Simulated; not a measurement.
# FeGe: Hubbard U from linear response

Aim: a Hubbard U for Fe in FeGe from linear response.

Program: an electronic-structure code. Level of theory: functionals named at each step; plane waves, collinear spin, no spin–orbit coupling. Results are calculated unless marked as measured.

The database entry behind the starting cell differs from later determinations by our own check (about 0.2 % short), so it need not match the best structure at ambient conditions.

**1. Set-up**

The structure is cubic, space group P2_13 (No. 198). Conventional cell: a = 4.689 Å, b = 4.689 Å, c = 4.689 Å, α = 90.00°, β = 90.00°, γ = 90.00°. Fe has 7 Ge at 2.38 to 2.64 Å nearest. Nearest to Ge lie 7 Fe at 2.38 to 2.64 Å. Farther neighbours are not listed.

**2. Choosing the state**

The response depends on the magnetic state, so a state is chosen first.

2 starts were run under PBE; the lowest per atom is taken, and its run is shown. Energies are taken at zero occupation width. All starts end ferromagnetic.

The input, input.yaml:

```yaml
crystal:
  lattice:
    - [4.689, 0.0, 0.0]
    - [0.0, 4.689, 0.0]
    - [0.0, 0.0, 4.689]
  atoms:
    - { symbol: Fe, position: [0.135, 0.135, 0.135], spin: 2.8 }
    - { symbol: Fe, position: [0.365, 0.865, 0.635], spin: 2.8 }
    - { symbol: Fe, position: [0.635, 0.365, 0.865], spin: 2.8 }
    - { symbol: Fe, position: [0.865, 0.635, 0.365], spin: 2.8 }
    - { symbol: Ge, position: [0.842, 0.842, 0.842] }
    - { symbol: Ge, position: [0.658, 0.158, 0.342] }
    - { symbol: Ge, position: [0.342, 0.658, 0.158] }
    - { symbol: Ge, position: [0.158, 0.342, 0.658] }
magnetization:
  spin_polarized: true
kpoints:
  mp_grid: { grid: [7, 7, 7] }
hamiltonian:
  xc: pbe
scf:
  occupations: { method: fermi_dirac, width: 0.09 }
output:
  eigenvalues: true
```

On the command line:

```console
$ dft run input.yaml --threads 8 --pin off --max-ram 14336MiB --backend cpu --events-out ev --progress --plain --runs-dir out
```

Numbers of over 12 decimals in the logs are rounded to 6 here.

Log:

```text
Engine: dft, aarch64-unknown-linux-gnu
Pseudopotentials: kind: paw
Pseudopotential: Fe, paw, valence charge 16, recommended cutoff 420 eV (normal), Fe.paw
Pseudopotential: Ge, paw, valence charge 14, recommended cutoff 420 eV (normal), Ge.paw
Functional definition: PBE
  parameter kappa = 0.804
  parameter beta = 0.066725
  exchange = pbe_x(kappa = kappa, mu = beta*pi^2/3)
  correlation = pbe_c(beta = beta)
Crystal: 8 atoms, lattice volume = 103.096 Å³
Basis set: ecut = 420 eV, 2007 PW (Γ)
Bands: 79, of which v1, the nominal top of the filled ones, is band 60 counted from 1 (59 counted from 0)
Symmetry: 12 space group operations
Space group: P213 (ITA 198), of the structure as read, at distance tolerance 4.7e-5 Å
Magnetic group: BNS 198.9 (UNI 1511), of the structure as read, at distance tolerance 4.7e-5 Å
k-points: 24 of 343 (time reversal used)
Non-local potential: Fe, projectors of the file, l = 0: 3, l = 1: 2, l = 2: 3, l = 3: 1
Non-local potential: Ge, projectors of the file, l = 0: 2, l = 1: 2, l = 2: 3, l = 3: 1
PAW form: soft (Blöchl's): semilocal exchange-correlation on the pseudo side does not see the compensation charge
PAW one-centre angular grid: Fe, 590 points (default); XC on 64 Gauss nodes
PAW one-centre angular grid: Ge, 590 points (default); XC on 64 Gauss nodes
Initial density: superposition of atomic densities (chi_scale 0.1, normalization cell)
Starting moments: Σ|m| = 11.2 μB on 4 of 8 sites
Initial wavefunctions: pseudopotential atomic-orbital guess
Functional: x = pbe(κ = 0.804, μ = 0.219515), c = pbe(β = 0.066725)
[...]
SCF 1 converged in 14 iterations: F = -35102.660400 eV  dr2 = 5.82e-9
[...]
SCF converged after 14 iterations
Magnetization: 4.3152 μB (62.1576 up, 57.8424 down)
Absolute magnetization: 5.4149 μB (∫|ρ↑−ρ↓|, with the PAW one-centre terms)
Spin contamination: 0.1229 ħ² per cell (⟨S²⟩ above its minimum at these occupations)
Per-site moments (μB) at R_I (Å): [(1.191513, 0.981595), (1.191513, 0.981595), (1.191513, 0.981595), (1.191513, 0.981595), (-0.055101, 0.981595), (-0.055101, 0.981595), (-0.055101, 0.981595), (-0.055101, 0.981595)]
Free energy (F): -35102.660400 eV
Harris-Foulkes:  -35102.660400 eV  (|F-HF|=5.02e-9)
Internal energy: -35102.470135 eV  (E = F + TS)
E sigma→0 (E₀):  -35102.565267 eV
Entropy (-TS):   -0.190265 eV (-23.783 meV/atom)
Fermi energy:    16.786679 eV
--- Per-component energies (eV) ---
  E_band       = -1102.323065
  E_kinetic    = 1867.279023
  E_local      = -16384.477416  (includes V_loc(G=0)·N_el)
  E_nonlocal   = 2549.463333
  E_hartree    = 7096.106975
  E_xc         = -779.493383
  E_vxc        = -873.781080  (∫ρ·V_xc dr)
  E_paw        = -13548.023951  (= ΣΔE_a)
  E_vpaw       = -2453.031752  (= ΣTr[D̂ρ^β])
  E_aug_tail   = 0.004287  (compensation charges beyond the density's cutoff)
  E_ewald      = -15903.329002
  E_smearing   = -0.190265  (= −TS)
  E_closure    = 0.000000  (closes the sum)
  Σ components = -35102.660400   (vs F -35102.660400, Δ=0.00e0)
--- Band table (eV; the first three rows and the last of 48) ---
  k-point 0 ↑: bands = [... 56 lower, 15.9096, 15.9136, 15.9136, 15.9136, 16.4607, 16.4607, 16.4607, 18.5281, ... 15 higher]
  k-point 1 ↑: bands = [... 56 lower, 15.7707, 15.8763, 15.9209, 16.0810, 16.3261, 16.4161, 16.8488, 18.0257, ... 15 higher]
  k-point 2 ↑: bands = [... 56 lower, 15.7012, 15.8000, 15.9614, 16.0209, 16.2993, 16.3018, 17.5209, 17.6941, ... 15 higher]
  k-point 23 ↓: bands = [... 56 lower, 16.6074, 16.6307, 16.6671, 16.6959, 17.5434, 17.5596, 17.7580, 17.7874, ... 15 higher]
```

The job ended after 9.2 s (8 threads of Arm Neoverse V2, shared host; peak memory 0.77 GiB).

```
           start  atoms    final state  energy (meV an atom)
   parallel ++++      8  ferromagnetic                   0.0
compensated ++−−      8  ferromagnetic                   0.0
```

Spin moment in the sphere by atom:

```
atom  spin moment in the sphere (μB)
 Fe1                            1.19
 Fe2                            1.19
 Fe3                            1.19
 Fe4                            1.19
 Ge5                           -0.06
 Ge6                           -0.06
 Ge7                           -0.06
 Ge8                           -0.06
```

Spin density of the compensated ++−− start:

Spin density in the ac plane at fractional y = 0.135, with atoms of Fe and Ge within 0.2 Å of it.

Ten even steps from '_' (-2.2 e/Å³) to '@' (0.0 e/Å³), each cell a mean:
```
@@@@@@@@@@@@@@@@@@@@@@@@@@@@
@@@@@@@@@@@@@@@@@@@@@@@@@@@@
@@@@@@@@@@@@@@@@@@@@@@@@@@@@
@@@@@@@@@@@@@@@@@@@@@@@@@@@@
@@@@@@@@@@@@@@@@@@@@@@@@@@@@
@@@@@@@@@@@@@@@@@@@@@@@@@@@@
@@@@@@@@@@@@@@@@@@@@@@@@@@@@
@@@@@@@@@@@@@@@@@@@@@@@@@@@@
@@@@@@@@@@@@@@@@@@@@@@@@@@@@
@@@@@@@@@@@@@@@@@@@@@@@@@@@@
@@##**%%@@@@@@@@@@@@@@@@@@@@
##::__**@@@@@@@@@@@@@@@@@@@@
%%--::##@@@@@@@@@@@@@@@@@@@@
@@%%##@@@@@@@@@@@@@@@@@@@@@@
```
Columns run along a (4.7 Å), rows up along c (4.7 Å). Atoms in or near the plane, at fractional coordinates: Fe at (0.13, 0.13), Ge at (0.66, 0.34).

**3. PBE**

A run without U, to see what the plain functional makes of this start.

The input, input.yaml:

```yaml
crystal:
  lattice:
    - [4.689, 0.0, 0.0]
    - [0.0, 4.689, 0.0]
    - [0.0, 0.0, 4.689]
  atoms:
    - { symbol: Fe, position: [0.135, 0.135, 0.135], spin: 1.3 }
    - { symbol: Fe, position: [0.365, 0.865, 0.635], spin: 1.3 }
    - { symbol: Fe, position: [0.635, 0.365, 0.865], spin: 1.3 }
    - { symbol: Fe, position: [0.865, 0.635, 0.365], spin: 1.3 }
    - { symbol: Ge, position: [0.842, 0.842, 0.842] }
    - { symbol: Ge, position: [0.658, 0.158, 0.342] }
    - { symbol: Ge, position: [0.342, 0.658, 0.158] }
    - { symbol: Ge, position: [0.158, 0.342, 0.658] }
magnetization:
  spin_polarized: true
kpoints:
  mp_grid: { grid: [7, 7, 7] }
hamiltonian:
  xc: pbe
scf:
  occupations: { method: fermi_dirac, width: 0.1 }
output:
  eigenvalues: true
```

Log:

```text
[...]
Crystal: 8 atoms, lattice volume = 103.096 Å³
Basis set: ecut = 420 eV, 2007 PW (Γ)
Bands: 76, of which v1, the nominal top of the filled ones, is band 60 counted from 1 (59 counted from 0)
Symmetry: 12 space group operations
[...]
k-points: 24 of 343 (time reversal used)
[...]
Starting moments: Σ|m| = 5.2 μB on 4 of 8 sites
[...]
SCF iter  15: F=-35102.682685 eV  HF=-35102.682685 eV  |F-HF|=2.26e-10  |Δ(HF+E_count)|=   4.98e-9  Δρ=2.47e-7 (↑2.47e-7 ↓1.57e-7)  dr2=2.01e-10  dr2_m=1.20e-11  M=4.320 μB ∫|m|=5.416 μB  ethr=2.55e-11  ⟨swp⟩=6.2  Hψ=10953  notcnv=0
SCF 1 converged in 15 iterations: F = -35102.682685 eV  dr2 = 2.01e-10
[...]
SCF converged after 15 iterations
Magnetization: 4.3201 μB (62.1600 up, 57.8400 down)
Absolute magnetization: 5.4170 μB (∫|ρ↑−ρ↓|, with the PAW one-centre terms)
[...]
Per-site moments (μB) at R_I (Å): [(1.192357, 0.981595), (1.192357, 0.981595), (1.192357, 0.981595), (1.192357, 0.981595), (-0.054987, 0.981595), (-0.054987, 0.981595), (-0.054987, 0.981595), (-0.054987, 0.981595)]
Free energy (F): -35102.682685 eV
[...]
Internal energy: -35102.448428 eV  (E = F + TS)
E sigma→0 (E₀):  -35102.565556 eV
Entropy (-TS):   -0.234257 eV (-29.282 meV/atom)
Fermi energy:    16.787284 eV
[...]
--- Band table (eV; the first three rows and the last of 48) ---
  k-point 0 ↑: bands = [... 56 lower, 15.9111, 15.9134, 15.9134, 15.9134, 16.4601, 16.4601, 16.4601, 18.5267, ... 12 higher]
  k-point 1 ↑: bands = [... 56 lower, 15.7705, 15.8777, 15.9223, 16.0805, 16.3256, 16.4154, 16.8483, 18.0245, ... 12 higher]
  k-point 2 ↑: bands = [... 56 lower, 15.7012, 15.8013, 15.9624, 16.0202, 16.2986, 16.3013, 17.5203, 17.6934, ... 12 higher]
  k-point 23 ↓: bands = [... 56 lower, 16.6076, 16.6313, 16.6675, 16.6967, 17.5434, 17.5596, 17.7584, 17.7879, ... 12 higher]
```

Elapsed: 8.7 s, on 8 threads; peak memory 0.75 GiB; 64 s of CPU time.

Read from the output:

```
magnetization  : 4.32 μB
final state    : ferromagnetic
largest moment : 1.192 μB
```

**4. PBE, one cell**

The cheapest recipe shifts the site in the one cell.

input.yaml: that of step 3 with these lines changed.

```diff
@@ -17,5 +17,8 @@
 kpoints:
-  mp_grid: { grid: [7, 7, 7] }
+  mp_grid: { grid: [6, 6, 6] }
 hamiltonian:
   xc: pbe
+  hubbard:
+    sites: [{ species: Fe, l: d, u_eff: linear-response }]
+    projectors: ortho-atomic
 scf:
```

Log:

```text
[...]
davidson cushion auto → off  (block headroom 13 ≥ Hubbard manifold empty extent 8; pin scf.eigensolver.cushion to override)
LR-U cycle 1: input U_eff = [0.000, 0.000, 0.000, 0.000] eV
Crystal: 8 atoms, lattice volume = 103.096 Å³
Basis set: ecut = 420 eV, 2007 PW (Γ)
Bands: 76, of which v1, the nominal top of the filled ones, is band 60 counted from 1 (59 counted from 0)
Symmetry: 12 space group operations
[...]
k-points: 24 of 216 (time reversal used)
[...]
Starting moments: Σ|m| = 5.2 μB on 4 of 8 sites
[...]
SCF iter   7: F=—  HF=-35102.671128 eV  |F-HF|=—  |Δ(HF+E_count)|=   1.95e-3  Δρ=1.34e-3 (↑1.34e-3 ↓4.48e-4)  dr2=1.42e-3  dr2_m=4.73e-4  M=4.185 μB ∫|m|=5.214 μB  β_m=0.30  ethr=4.49e-6  ⟨swp⟩=3.0  Hψ=7711  notcnv=0
[...]
spin-set hold released at iteration 7 (site moments contracting): the magnetisation degrees of freedom join the quasi-Newton model from the next iteration; the mixer history was flushed
SCF iter   8: F=—  HF=-35102.675582 eV  |F-HF|=—  |Δ(HF+E_count)|=   4.45e-3  Δρ=1.24e-3 (↑1.24e-3 ↓7.02e-4)  dr2=5.17e-4  dr2_m=7.79e-4  M=4.200 μB ∫|m|=5.235 μB  β_m=0.63  ethr=1.18e-6  ⟨swp⟩=2.6  Hψ=6795  notcnv=0
[...]
SCF iter  19: F=-35102.681719 eV  HF=-35102.681719 eV  |F-HF|=0.00e0  |Δ(HF+E_count)|=  2.91e-11  Δρ=3.74e-8 (↑2.89e-8 ↓3.74e-8)  dr2=1.12e-12  dr2_m=4.84e-13  M=4.303 μB ∫|m|=5.398 μB  ethr=2.23e-12 (applied; sched 1.00e-12)  ⟨swp⟩=2.0  Hψ=6666  notcnv=0
SCF 1 converged in 19 iterations: F = -35102.681719 eV  dr2 = 1.12e-12
[...]
Symmetry: 3 space group operations
k-points: 40 of 216 (time reversal used)
[...]
Starting moments: Σ|m| = 5.2 μB on 4 of 8 sites; this step starts from the density that it was given
[...]
eigensolver tolerance schedule calibrated: the retry pair's looser diagonalisation under-reported the residual by θ = 0.31 (0.14/decade); ethr = c·dr2/N_el runs at the constant in force after the calibration composes with the one it found (an armed cap, an earlier calibration), c = 5.0e-2
[...]
SCF 2 converged in 16 iterations: F = -35102.592167 eV  dr2 = 7.21e-12
[...]
LR-U cycle 1: largest |computed − input| of the U and V asked for = 4.8060 eV
LR-U result after 1 cycle(s), on one cell, whose images are shifted too, at d_alpha = 0.0125 eV:
  orbit [0, 1, 2, 3]: n₀ = 7.1653, χ₀ = -1.4331 eV⁻¹, χ = -0.1824 eV⁻¹, U = 4.806 eV (written back: yes)
Signs of the perturbation — each orbit's converged response is one sign's alone; on orbit [0, 1, 2, 3], the minus sign is not solved: the plus sign's trace and free energy read its response alike
[...]
SCF 3 converged in 22 iterations: F = -35088.577955 eV  dr2 = 1.52e-8
[...]
SCF 4 converged in 9 iterations: F = -35088.702569 eV  dr2 = 8.59e-10
[...]
SCF 5 converged in 2 iterations: F = -35088.702569 eV  dr2 = 7.82e-10
[...]
Symmetry: 1 space group operations
k-points: 112 of 216 (time reversal used)
[...]
SCF 6 converged in 9 iterations: F = -35088.736088 eV  dr2 = 5.10e-9
[...]
SCF 7 converged in 2 iterations: F = -35088.736088 eV  dr2 = 4.32e-10
[...]
an SCF along what the orbitals of the run's state read of its open shells (or to have them read: on a GPU, or by another smearing), with 11 of the crystal's symmetry operations given up (112 k-points in place of 24), reached no lower state that the run goes on to. This is no proof of a minimum
SCF converged after 2 iterations
Stability not told: the SCF's own minimisation came to no verdict on its close; the lowest value that the minimisation read is 1.7e-2 (residual 4.2e-2): no lower mode is shown, and none is ruled out
Magnetization: 8.9789 μB (64.4894 up, 55.5106 down)
Absolute magnetization: 10.8062 μB (∫|ρ↑−ρ↓|, with the PAW one-centre terms)
[...]
Per-site moments (μB) at R_I (Å): [(2.425241, 0.981595), (2.369923, 0.981595), (2.432738, 0.981595), (2.374949, 0.981595), (-0.092136, 0.981595), (-0.091856, 0.981595), (-0.111971, 0.981595), (-0.089532, 0.981595)]
Free energy (F): -35088.736088 eV
[...]
Internal energy: -35088.647559 eV  (E = F + TS)
E sigma→0 (E₀):  -35088.691823 eV
Entropy (-TS):   -0.088528 eV (-11.066 meV/atom)
Fermi energy:    17.290756 eV
[...]
--- Band table (eV; the first three rows and the last of 224) ---
  k-point 0 ↑: bands = [... 56 lower, 13.6589, 14.0828, 14.1213, 14.1422, 14.4455, 14.5077, 14.5454, 17.9748, ... 12 higher]
  k-point 1 ↑: bands = [... 56 lower, 13.6473, 13.7825, 13.9828, 14.0458, 14.3968, 14.5335, 15.8064, 17.0598, ... 12 higher]
  k-point 2 ↑: bands = [... 56 lower, 13.4841, 13.6085, 13.7911, 13.9935, 14.3607, 14.6144, 16.4117, 16.8690, ... 12 higher]
  k-point 111 ↓: bands = [... 56 lower, 18.2645, 18.5565, 18.8427, 19.0000, 19.1937, 19.5896, 19.6729, 19.7630, ... 12 higher]
Occupation matrices written to <dir>
```

Wall time 7.2 min (8 threads); peak memory 6.1 GiB; 56 min of CPU time.

Bare and screened response, and U:

```
           site  electrons  χ₀ (1/eV)  χ (1/eV)  U (eV)
Fe1 and 3 alike      7.165     -1.433   -0.1824    4.81
```

For Fe1 the on-site elements alone give 1/χ₀ − 1/χ = 4.79 eV, the inverses of the full matrices 4.66 eV, and the program reports 4.81 eV, after an interpolation towards a dense mesh that it makes on unshifted meshes and on single cells of several shells. The state, moments and gap printed next belong to the closing SCF at this U.

Read from the output:

```
magnetization  : 8.979 μB
final state    : ferromagnetic
largest moment : 2.433 μB
```

U on Fe is 4.81 eV. All images of the site are shifted together here, so the value is not converged.

The run warns that the state on which the response was measured is in doubt.

(Continued in part 2 of 2.)

[Logs and program files are shortened in this print: banners, set-up blocks, solver, clock and traceback lines can be left out without a mark of their own.]

[Logs are printed without paths, hosts, clocks, repeated set-up lines and the standing remarks that a program may print on its own settings, such as how far it seeks lower states.]

[Hosts, paths, dates, database ids (printed as entryN), source tags and the programs' standing remarks are cut or masked in the printed files.]

[Where a cell is said to come from a database of computed structures, the database is the Materials Project.]
